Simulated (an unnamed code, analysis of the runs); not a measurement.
# Scatterers in a linear As chain, part 2 of 3

Which defect blocks the current most, and in which spin?

unnamed code; DFT LDA, plane waves, PAW; relaxation of a chain's period (the session's first sound run).

So far, conductance of the junction (G₀): step 5 (transmission between the leads, 14 atoms, spin collinear …) 1.17. Also absolute moment (μB): step 4 (relaxation of the scattering region, 14 atoms, defect one …) 4.19; step 5 4.18.

## (6) Conductance and thermopower from T(E), 14 atoms

This step: Landauer integrals over the computed T(E), interpolated linearly between its energies (analysis of the runs above).

Conductance and thermopower are moments of T(E) over the thermal window; sliding the window along E stands for a gate that leaves T(E) rigid.

This step gave:

- conductance at 300 K, interpolated from T(E): 1.165 G₀
- thermopower at 300 K: -15.27 μV/K
- Lorenz number over L0: 0.9815
- spin polarisation of the transmission: -34.83 %

T(E) held rigid; rough near sharp steps of T(E). The conductance at 300 K by shift of the leads' level:

shift of the leads' level (eV), conductance at 300 K (G₀) and a bar from the least value:
```
     -1.6       0.48 #####
     -1.4       0.30 #
     -1.2       0.24 
     -1.0       0.23 
     -0.8       0.33 ##
     -0.6       0.86 ############
     -0.4       1.03 ###############
     -0.2       0.79 ##########
      0.0       1.16 #################
      0.2       1.45 ######################
      0.4       1.49 #######################
      0.6       1.82 #############################
      0.8       1.87 ##############################
      1.0       1.37 #####################
      1.2       0.76 ##########
      1.4       0.53 ######
      1.6       0.48 #####
```

T(E) held rigid; rough near sharp steps of T(E). Table of thermopower at 300 K by shift of the leads' level:

```
shift of the leads' level (eV)  thermopower at 300 K (μV/K)
                         -1.65                         44.6
                         -1.55                         22.1
                         -1.40                         11.0
                         -1.30                         8.11
                         -1.20                         5.45
                         -1.10                         1.97
                         -0.95                        -7.53
                         -0.85                        -19.2
                         -0.75                        -33.9
                         -0.65                        -38.3
                         -0.50                        -3.75
                         -0.40                         6.53
                         -0.30                         18.5
                         -0.15                        -11.9
                         -0.05                        -16.7
                          0.05                        -12.0
                          0.15                        -3.81
                          0.30                       -0.573
                          0.40                        -4.50
                          0.50                        -7.76
                          0.65                        -4.11
                          0.75                         2.01
                          0.85                         8.75
                          0.95                         14.1
                          1.10                         27.8
                          1.20                         20.5
                          1.30                         12.6
                          1.40                         7.90
                          1.55                         2.24
                          1.65                       -0.734
```

The two levels move by half the bias each and T(E) is held rigid. Table of current from the zero-bias T(E) by bias:

```
bias (V)  current from the zero-bias T(E) (μA)
   0.000                                     0
   0.100                                  9.02
   0.200                                  18.0
   0.300                                  26.8
   0.400                                  35.6
   0.500                                  44.2
   0.600                                  53.1
   0.700                                  62.5
   0.800                                  72.2
   0.900                                  82.2
   1.000                                  92.6
   1.100                                   103
   1.200                                   114
   1.300                                   124
   1.400                                   134
   1.500                                   143
   1.600                                   152
   1.700                                   160
   1.800                                   168
   1.900                                   175
   2.000                                   181
```

By hand, Mott's formula: S = −(π²k²T/3e) d ln T/dE, and π²k²T/3e = 7.33 μV/K × eV at 300 K. The computed T is 1.94 at -0.075 eV and 2.66 at +0.065 eV (both spins added), so d ln T/dE ≈ 2.25 per eV and S ≈ -16.5 μV/K, against -15.3 from the integrals.

The thermopower is -15.3 μV/K. The Lorenz ratio is 0.98, where the Wiedemann-Franz law gives 1. Moving the level by up to 0.1 eV either way gives -17 to -7.8 μV/K.

## (7) Relaxation of the scattering region, 16 atoms, defect CO placed at the side, top site

This step: DFT LDA, plane waves, PAW; relaxation of a junction in a chain, ends held (unnamed code).

System of this step: linear As chain, CO placed at the side, top site. The cell holds 16 atoms: 14 As, 1 C and 1 O. Its edges and angles: a = 7.500 Å, b = 7.500 Å, c = 31.971 Å, α = 90.0°, β = 90.0°, γ = 90.0°. Regions: held atoms, 7 atoms (7 As); free atoms, 9 atoms (7 As, 1 C and 1 O). Vacuum lies along a and b. The structure's axis is c.

9 atoms at the defect are free to relax, while 7 stay where the perfect chain has them, so that the ends still repeat as a lead.

input.yaml reads:

```yaml
crystal:
  lattice:
    - [7.5, 0.0, 0.0]
    - [0.0, 7.5, 0.0]
    - [0.0, 0.0, 31.9714378487]
  atoms:
    - { symbol: As, position: [0.5, 0.5, 0.0] }
    - { symbol: As, position: [0.5, 0.5, 0.071428571] }
    - { symbol: As, position: [0.5, 0.5, 0.142857143] }
    - { symbol: As, position: [0.5, 0.5, 0.214285714] }
    - { symbol: As, position: [0.5, 0.5, 0.285714286] }
    - { symbol: As, position: [0.5, 0.5, 0.357142857] }
    - { symbol: As, position: [0.5, 0.5, 0.428571429] }
    - { symbol: As, position: [0.5, 0.5, 0.5] }
    - { symbol: As, position: [0.5, 0.5, 0.571428571] }
    - { symbol: As, position: [0.5, 0.5, 0.642857143] }
    - { symbol: As, position: [0.5, 0.5, 0.714285714] }
    - { symbol: As, position: [0.5, 0.5, 0.785714286] }
    - { symbol: As, position: [0.5, 0.5, 0.857142857] }
    - { symbol: As, position: [0.5, 0.5, 0.928571429] }
    - { symbol: C, position: [0.5, 0.7522, 0.5] }
    - { symbol: O, position: [0.5, 0.905533333, 0.5], spin: 0.3 }
magnetization:
  spin_polarized: true
kpoints:
  mp_grid: { grid: [1, 1, 2] }
scf:
  occupations: { method: fermi_dirac, width: 0.05 }
hamiltonian:
  xc: lda
relax:
  constraints: [{ sites: [0, 1, 2, 3, 11, 12, 13] }]
  f_tol: 0.03
  max_steps: 40
```

Run with:

```
dft run input.yaml --threads 4 --pin off --max-ram 8192MiB --backend cpu --events-out ev --progress --plain --runs-dir out
```

Elapsed: 1.7 min, on 4 threads of AMD EPYC 9B45 (Zen 5), shared host; peak memory 3.8 GiB.

The steps of the relaxation:

```
step  energy less that of the first step (eV)  largest force component (eV/Å)
   1                                   0.0000                          1.8362
   2                                  -0.2311                          0.8219
   3                                  -0.3607                          0.3784
   4                                  -0.5766                          0.7676
   5                                  -0.8054                          0.4369
   6                                  -0.8748                          0.7301
   7                                  -1.0544                          0.8878
   8                                  -1.2356                          0.9438
   9                                  -1.3886                          0.5694
  10                                  -1.3803                          0.3576
  11                                  -1.4433                          0.3171
  12                                  -1.4872                          0.1953
  13                                  -1.4984                          0.0781
  14                                  -1.5021                          0.0180
  15                                  -1.5021                          0.0180
  16                                  -1.5031                          0.0213
  17                                  -1.5040                          0.0360
  18                                  -1.5045                          0.0494
  19                                  -1.5048                          0.0210
  20                                  -1.5048                          0.0210
```

Relaxation step 10 was tried and not accepted.

The run keeps the 4 symmetry operations that it works with, so distortions that break them were not tested.

The atoms that moved most (Å):

```
atom     dx      dy      dz  length
 As7  0.000   0.854  -0.492   0.985
 As9  0.000   0.854   0.492   0.985
As10  0.000  -0.773  -0.360   0.853
 As6  0.000  -0.773   0.360   0.853
As11  0.000   0.311   0.095   0.325
 As5  0.000   0.311  -0.095   0.325
 As8  0.000   0.183   0.000   0.183
 O16  0.000   0.087   0.000   0.087
```

The relaxed structure:

```cif
data_structure
_symmetry_space_group_name_H-M 'P 1'
_symmetry_Int_Tables_number 1
_cell_length_a 7.5000
_cell_length_b 7.5000
_cell_length_c 31.9714
_cell_angle_alpha 90.000
_cell_angle_beta 90.000
_cell_angle_gamma 90.000
_cell_volume 1798.39
loop_
_atom_site_label
_atom_site_type_symbol
_atom_site_fract_x
_atom_site_fract_y
_atom_site_fract_z
_atom_site_occupancy
As1 As 0.50000 0.50000 0.00000 1
As2 As 0.50000 0.50000 0.07143 1
As3 As 0.50000 0.50000 0.14286 1
As4 As 0.50000 0.50000 0.21429 1
As5 As 0.50000 0.54143 0.28274 1
As6 As 0.50000 0.39689 0.36840 1
As7 As 0.50000 0.61386 0.41319 1
As8 As 0.50000 0.52444 0.50000 1
As9 As 0.50000 0.61386 0.58681 1
As10 As 0.50000 0.39689 0.63160 1
As11 As 0.50000 0.54143 0.71726 1
As12 As 0.50000 0.50000 0.78571 1
As13 As 0.50000 0.50000 0.85714 1
As14 As 0.50000 0.50000 0.92857 1
C15 C 0.50000 0.76340 0.50000 1
O16 O 0.50000 0.91715 0.50000 1
```

This step gave:

* energy at zero smearing: -67608.7027 eV

The largest force component on a free atom ends at 0.021 eV/Å, under the limit of 0.03. C ends nearest to O at 1.15 Å and As at 1.79 Å. 4 atoms of the wire itself, hydrogen apart, moved by over 0.45 Å, up to 0.99 Å.

## (8) Transmission, 16 atoms, spin none, defect CO placed at the side, top site

This step: DFT LDA, plane waves, PAW; transmission of a junction in a chain (unnamed code).

The transmission is computed for this geometry, without spin, unlike the transmission run before.

input.yaml reads:

```yaml
crystal:
  lattice:
    - [7.5, 0.0, 0.0]
    - [0.0, 7.5, 0.0]
    - [0.0, 0.0, 31.9714378487]
  atoms:
    - { symbol: As, position: [0.5, 0.5, 0.0] }
    - { symbol: As, position: [0.5, 0.5, 0.071428571] }
    - { symbol: As, position: [0.5, 0.5, 0.142857143] }
    - { symbol: As, position: [0.5, 0.5, 0.214285714] }
    - { symbol: As, position: [0.5, 0.5414323917, 0.282741561] }
    - { symbol: As, position: [0.5, 0.3968947175, 0.3683989897] }
    - { symbol: As, position: [0.5, 0.6138630492, 0.4131915501] }
    - { symbol: As, position: [0.5, 0.5244355377, 0.5] }
    - { symbol: As, position: [0.5, 0.6138630492, 0.5868084499] }
    - { symbol: As, position: [0.5, 0.3968947175, 0.6316010103] }
    - { symbol: As, position: [0.5, 0.5414323917, 0.717258439] }
    - { symbol: As, position: [0.5, 0.5, 0.785714286] }
    - { symbol: As, position: [0.5, 0.5, 0.857142857] }
    - { symbol: As, position: [0.5, 0.5, 0.928571429] }
    - { symbol: C, position: [0.5, 0.7634007096, 0.5] }
    - { symbol: O, position: [0.5, 0.9171496013, 0.5] }
kpoints:
  mp_grid: { grid: [1, 1, 4] }
scf:
  occupations: { method: fermi_dirac, width: 0.05 }
hamiltonian:
  xc: lda
output:
  transmission:
    e_range: [-2, 2]
    de: 0.035
    kmesh: [1, 1]
    reduced_basis: true
    leads: [[13, 0]]
  dos: { projected: true, e_range: [-4, 3] }
  write_potential: true
  write_density: true
  volumetric_format: npy
```

It took 21 s on 4 threads; peak memory 2.8 GiB; 77 s of CPU time.

Numbers from this step:

```yaml
energy_at_zero_smearing: -67608.6881 eV
transmission_at_the_energy_nearest_the_fermi_level_one_spin: 1.007
step_of_the_lead_s_hamiltonian: 142.2 meV
conductance_of_the_junction: 0.9960 G₀
```

The transmission, one spin by energy, zero at the Fermi level:

energy (eV), transmission, one spin and a bar from the least value:
```
   -2.000       0.37 
   -1.790       1.91 #############################
   -1.615       1.85 ###########################
   -1.405       0.89 ##########
   -1.195       0.70 ######
   -0.985       0.52 ###
   -0.810       0.65 #####
   -0.740       1.40 ###################
   -0.600       0.51 ###
   -0.390       0.60 ####
   -0.215       0.82 ########
   -0.005       1.01 ############
    0.205       0.85 #########
    0.415       0.44 #
    0.590       0.50 ##
    0.800       0.51 ###
    1.010       0.66 #####
    1.185       1.15 ##############
    1.395       1.94 #############################
    1.500       1.99 ##############################
    1.605       1.49 #####################
    1.815       1.03 ############
```

The open channels of the lead, one spin stays at 3 for energy from -2 to 1.99 eV.

Projected DOS an atom over height of the atomic layer and energy from the Fermi level. Layers: As As As As As As As AsCO As As As As As As (hydrogen named only where alone); broadened by a Gaussian of 0.15 eV, since few k-points sample the long cell.

Values in states/eV, 22 rows by 14 columns, each cell a mean:
```
0.31 0.34 0.44 0.39 0.28 1.56 1.51 0.13 1.51 1.56 0.28 0.39 0.44 0.34
0.76 0.39 0.25 0.63 0.51 0.80 0.89 0.13 0.89 0.80 0.51 0.63 0.25 0.39
1.47 0.61 0.27 1.18 1.06 0.50 0.67 0.11 0.67 0.50 1.06 1.18 0.27 0.61
0.71 0.46 0.31 0.62 0.74 0.27 0.32 0.07 0.32 0.27 0.74 0.62 0.31 0.46
0.14 0.69 0.46 0.25 0.82 0.20 0.24 0.09 0.24 0.20 0.82 0.25 0.46 0.69
0.07 1.37 0.83 0.39 1.54 0.43 0.35 0.14 0.35 0.43 1.54 0.39 0.83 1.37
0.18 0.62 0.45 0.26 0.74 0.81 0.22 0.19 0.22 0.81 0.74 0.26 0.45 0.62
1.04 0.12 1.07 0.10 0.91 0.48 0.23 0.26 0.23 0.48 0.91 0.10 1.07 0.12
1.66 0.10 1.66 0.12 1.36 0.60 0.42 0.81 0.42 0.60 1.36 0.12 1.66 0.10
0.57 0.34 0.56 0.29 0.58 0.70 0.63 0.80 0.63 0.70 0.58 0.29 0.56 0.34
0.23 1.20 0.46 0.65 0.81 0.54 0.75 0.17 0.75 0.54 0.81 0.65 0.46 1.20
0.43 1.71 0.71 1.00 1.18 1.00 1.25 0.10 1.25 1.00 1.18 1.00 0.71 1.71
0.85 0.76 0.51 0.95 0.61 2.14 2.39 0.22 2.39 2.14 0.61 0.95 0.51 0.76
1.56 1.09 0.77 1.47 0.97 2.19 2.26 0.30 2.26 2.19 0.97 1.47 0.77 1.09
1.60 1.52 1.46 1.95 1.26 1.16 1.16 0.09 1.16 1.16 1.26 1.95 1.46 1.52
1.71 1.94 2.15 2.39 1.24 0.60 0.55 0.02 0.55 0.60 1.24 2.39 2.15 1.94
0.77 0.83 0.82 0.86 0.45 0.25 0.24 0.04 0.24 0.25 0.45 0.86 0.82 0.83
0.04 0.04 0.04 0.05 0.05 0.38 0.57 0.41 0.57 0.38 0.05 0.05 0.04 0.04
0.07 0.07 0.09 0.10 0.16 0.51 0.72 0.51 0.72 0.51 0.16 0.10 0.09 0.07
0.31 0.34 0.42 0.43 0.59 0.29 0.18 0.07 0.18 0.29 0.59 0.43 0.42 0.34
0.16 0.17 0.21 0.22 0.30 0.12 0.05 0.00 0.05 0.12 0.30 0.22 0.21 0.17
0.01 0.01 0.01 0.01 0.02 0.01 0.00 0.00 0.00 0.01 0.02 0.01 0.01 0.01
```
Columns: height of the atomic layer (Å) from 0 to 29.7 (not evenly spaced); rows upwards: energy from the Fermi level (eV) from -3.98 to 1.47.

The conductance is 0.996 G₀, with 3 channels a spin open in the lead. The lead's Hamiltonian steps by 142.2 meV, which the program calls too much for a lead. The largest term of the program's error estimate is 10 %.

## (9) Landauer integrals, 16 atoms

This step: Landauer integrals over the computed T(E), interpolated linearly between its energies (analysis of the runs above).

Numbers from this step:

| Quantity | Value |
| --- | --- |
| conductance at 300 K, interpolated from T(E) | 0.9950 G₀ |
| thermopower at 300 K | 0.1093 μV/K |
| Lorenz number over L0 | 0.9685 |

T(E) held rigid; rough near sharp steps of T(E). Conductance at 300 K against shift of the leads' level:

shift of the leads' level (eV), conductance at 300 K (G₀) and a bar from the least value:
```
    -1.65       1.67 ########################
    -1.55       1.25 ################
    -1.40       0.89 ########
    -1.30       0.80 ######
    -1.20       0.70 ####
    -1.10       0.60 ##
    -0.95       0.51 
    -0.85       0.60 ##
    -0.75       1.00 ###########
    -0.65       0.65 ###
    -0.50       0.52 #
    -0.40       0.59 ##
    -0.30       0.70 ####
    -0.15       0.90 ########
    -0.05       0.98 ##########
     0.05       0.98 ##########
     0.15       0.90 #########
     0.30       0.76 #####
     0.40       0.62 ###
     0.50       0.52 #
     0.65       0.50 
     0.75       0.50 
     0.85       0.53 #
     0.95       0.60 ##
     1.10       0.85 #######
     1.20       1.27 ################
     1.30       1.77 ###########################
     1.40       1.94 ##############################
     1.55       1.78 ###########################
     1.65       1.31 #################
```

T(E) held rigid; rough near sharp steps of T(E). Table of thermopower at 300 K by shift of the leads' level:

```
shift of the leads' level (eV)  thermopower at 300 K (μV/K)
                         -1.65                         1.75
                         -1.55                         29.9
                         -1.40                         7.91
                         -1.30                         8.48
                         -1.20                         10.8
                         -1.10                         10.9
                         -0.95                        0.711
                         -0.85                        -32.4
                         -0.75                        -7.14
                         -0.65                         37.3
                         -0.50                        -5.21
                         -0.40                        -11.4
                         -0.30                        -13.1
                         -0.15                        -9.26
                         -0.05                        -3.26
                          0.05                         3.30
                          0.15                         7.97
                          0.30                         8.36
                          0.40                         23.2
                          0.50                         3.76
                          0.65                         1.01
                          0.75                        -2.60
                          0.85                        -6.78
                          0.95                        -11.8
                          1.10                        -24.6
                          1.20                        -30.2
                          1.30                        -14.3
                          1.40                        -2.30
                          1.55                         16.0
                          1.65                         20.7
```

The two levels move by half the bias each and T(E) is held rigid. Current from the zero-bias T(E) against bias:

```
bias (V)  current from the zero-bias T(E) (μA)
   0.000                                     0
   0.100                                  7.68
   0.200                                  15.2
   0.300                                  22.4
   0.400                                  29.1
   0.500                                  35.5
   0.600                                  41.3
   0.700                                  46.8
   0.800                                  51.8
   0.900                                  56.2
   1.000                                  60.3
   1.100                                  64.3
   1.200                                  68.3
   1.300                                  72.5
   1.400                                  77.4
   1.500                                  83.1
   1.600                                  88.6
   1.700                                  93.3
   1.800                                  97.6
   1.900                                   102
   2.000                                   106
```

The thermopower is 0.109 μV/K. The Lorenz ratio is 0.97, where the Wiedemann-Franz law gives 1. Moving the level by up to 0.1 eV either way gives -6.5 to 6.0 μV/K.

[end of part 2 of 3]

[Logs are printed without paths, hosts, clocks, repeated set-up lines and the standing remarks that a program may print on its own settings, such as how far it seeks lower states.]

[Hosts, paths, dates, database ids (printed as entryN), source tags and the programs' standing remarks are cut or masked in the printed files.]
